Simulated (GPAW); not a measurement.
## 1 ML Co on Nb(110), 3 substrate layers: one coupling from two orders, and a test

Can a spin model with one coupling foretell the energy of a further order of 1 ML Co on Nb(110), 3 substrate layers?

Calculated with GPAW 26.7.0; PBE; plane waves with GPAW's PAW setups, scalar-relativistic.

### 1. The starting structure

The cell holds 4 atoms: 3 Nb and 1 Co. Its edges and angles: a = 2.882 Å, b = 2.882 Å, c = 20.821 Å, α = 90.0°, β = 90.0°, γ = 109.5°. pseudomorphic film on the substrate's lattice, hard-sphere layer spacings, unrelaxed, 14 A of vacuum. Vacuum lies along c.

Structure file:

```cif
data_structure
_symmetry_space_group_name_H-M 'P 1'
_symmetry_Int_Tables_number 1
_cell_length_a 2.8820
_cell_length_b 2.8820
_cell_length_c 20.8213
_cell_angle_alpha 90.000
_cell_angle_beta 90.000
_cell_angle_gamma 109.471
_cell_volume 163.05
loop_
_atom_site_label
_atom_site_type_symbol
_atom_site_fract_x
_atom_site_fract_y
_atom_site_fract_z
_atom_site_occupancy
Nb1 Nb 0.00000 0.00000 0.33620 1
Nb2 Nb 0.50000 0.50000 0.44921 1
Nb3 Nb 0.00000 0.00000 0.56223 1
Co4 Co 0.50000 0.50000 0.66380 1
```

### 2. The parallel order

All energies count from this run.

Contents of order1.py:

```python
import json
import numpy as np
from ase import Atoms
from ase.parallel import paropen, parprint
from gpaw import GPAW

atoms = Atoms(['Nb', 'Nb', 'Nb', 'Co'],
    cell=[[1.66395, -2.353181, 0.0],
         [1.66395, 2.353181, 0.0],
         [0.0, 0.0, 20.821279]],
    scaled_positions=[[0.0, 0.0, 0.336195],
         [0.5, 0.5, 0.449213],
         [0.0, 0.0, 0.562231],
         [0.5, 0.5, 0.663805]],
    pbc=True,
    magmoms=[0.0, 0.0, 0.0, 2.0])
atoms.calc = GPAW(mode={'name': 'pw', 'ecut': 500},
    xc='PBE',
    kpts={'size': (12, 12, 1), 'gamma': True},
    occupations={'name': 'fermi-dirac', 'width': 0.05},
    convergence={'density': 1e-05, 'energy': 1e-05},
    maxiter=250,
    symmetry={'tolerance': 1e-4},
    txt='order1.txt')
e = atoms.get_potential_energy(force_consistent=True)
res = {'free_energy': e, 'energy_sigma0': atoms.get_potential_energy(), 'fermi_energy': atoms.calc.get_fermi_level()}
res['moments'] = atoms.get_magnetic_moments().tolist()
res['total'] = atoms.get_magnetic_moment()
parprint('site moments (muB):', np.round(res['moments'], 3))
parprint(f"total moment: {res['total']:.3f} muB")
parprint(f'free energy: {e:.6f} eV')
atoms.calc.write('order1.gpw')
with paropen('results.json', 'w') as f:
    json.dump(res, f)
```

On the command line:

```
> OMP_NUM_THREADS=1 mpirun -n 4 gpaw python order1.py > order1.log
```

Numbers of over 12 decimals in the logs are rounded to 6 here.

The log of the run:

```text
site moments (muB): [ 0.     0.004 -0.033  1.7  ]
total moment: 1.596 muB
free energy: -36.813127 eV

--- order1.txt ---
Input parameters:
  mode=PW(ecut=500),
  convergence={'density': 1e-05, 'energy': 1e-05},
  kpts=MonkhorstPack(size=(12, 12, 1), gamma=True),
  maxiter=250,
  occupations=Occupations(name='fermi-dirac', width=0.05),
  symmetry=Symmetry(tolerance=0.0001),
  xc=XC(name='PBE')

[...]
|         20 |         0.410 |     1.000 |         1.560 |     1.000 |
[...]
|         29 |         4.604 |     0.000 |         4.622 |     0.000 |
|         30 |         4.737 |     0.000 |         4.741 |     0.000 |
|         31 |         4.803 |     0.000 |         4.830 |     0.000 |
|        ... |               |           |               |           |
|         33 |         5.202 |     0.000 |         5.176 |     0.000 |

No gap
No difference between direct/indirect transitions

[key lines of the parts left out:]
Free energy:     -36.813127
Converged in 26 steps
dipole moment: (-24.360267, -0.000000, 0.040716)  # |e|*Ang
Fermi level: 2.135
```

The job ended after 87 s (4 MPI ranks of Intel Xeon 6975P-C (Granite Rapids), shared host; peak memory 1.1 GiB; 5.8 min of CPU time).

Spin moment in the augmentation sphere by atom:

```
atom  spin moment in the augmentation sphere (μB)
 Nb1                                         0.00
 Nb2                                         0.00
 Nb3                                        -0.03
 Co4                                         1.70
```

Numbers from this step:

| Quantity | Value |
| --- | --- |
| magnetization | 1.596 μB |
| final state | ferromagnetic |

After 26 cycles the largest moment stands at 1.70 μB.

### 3. The orders used for the fit

The other orders were run with the same settings, on meshes that hold the same points. Free energies (smearing 0.05 eV, its entropy term included) are divided by the number of Co atoms; q is in fractions of the reciprocal vectors of the first run's cell.

```
            order  atoms     mesh  free energy (eV)  eV per Co  largest moment (μB)
              F +      4  12×12×1          -36.8131   -36.8131                 1.70
AF q=(0,1/2,0) +-      8   12×6×1          -73.4618   -36.7309                 1.62
```

### 4. Counting neighbours

With E = −Σ J e_i·e_j over ordered pairs of unit vectors, turning a neighbour from parallel to opposed costs 2J a Co atom. So an order lies 2 Σ n J over the parallel one, n being the opposed neighbours in each shell.

```
shell  distance (Å)  neighbours  opposed in AF q=(0,1/2,0) +-  opposed in AF q=(1/2,1/2,0) +-
   J1          2.88           4                             2                               4
   J2          3.33           2                             2                               0
```

Only J1 is kept.

### 5. Solving

```
2 × 2 × J1 = +82.24 meV    (AF q=(0,1/2,0) +-)
J1 = +20.56 meV
```

### 6. The test

The couplings now give the orders that were left out:

```
2 × 4 × (+20.56) = +164.48 meV    (AF q=(1/2,1/2,0) +-)
```

The runs themselves:

```
              order  atoms    mesh  free energy (eV)  eV per Co  largest moment (μB)  over the parallel order (meV)  foretold (meV)
AF q=(1/2,1/2,0) +-      8  6×12×1          -73.3737   -36.6868                 1.55                        +126.30         +164.48
```

### 7. One more shell

The miss asks for the next shell, which takes one more order into the fit and leaves none for a test.

```
2 × 2 × J1 + 2 × 2 × J2 = +82.24 meV    (AF q=(0,1/2,0) +-)
2 × 4 × J1 = +126.30 meV    (AF q=(1/2,1/2,0) +-)
J1 = +15.79 meV
J2 = +4.77 meV
```

### 8. Summary of results

* J1 (Co–Co at 2.88 Å): 20.6 meV
* largest miss on the orders left out: 38 meV
* J1 with 2 shells: 15.8 meV
* J2 with 2 shells: 4.77 meV

**Reading.** The model misses the order left out by 38 meV, 30 % of the span of the orders, so it fails: these couplings alone don't describe the crystal. With the next shell added the couplings are J1 = +15.79 and J2 = +4.77 meV, untested. The first dropped shell that the test feels is J2 at 3.33 Å. The site moments spread by 8.7 % over the orders, so moments are not rigid and part of the miss lies outside a spin model. In a metal couplings reach far, and the mesh was not tested. The couplings are effective ones: further shells with opposed neighbours are folded into them or show in the miss. No mean-field temperature is given: it needs a model that holds, an unfrustrated order and couplings in all three dimensions.

[Logs and program files are shortened in this print: banners, set-up blocks, solver, clock and traceback lines can be left out without a mark of their own.]

[Logs are printed without paths, hosts, clocks, repeated set-up lines and the standing remarks that a program may print on its own settings, such as how far it seeks lower states.]

[Hosts, paths, dates, database ids (printed as entryN), source tags and the programs' standing remarks are cut or masked in the printed files.]

[Where a cell is said to come from a database of computed structures, the database is the Materials Project.]
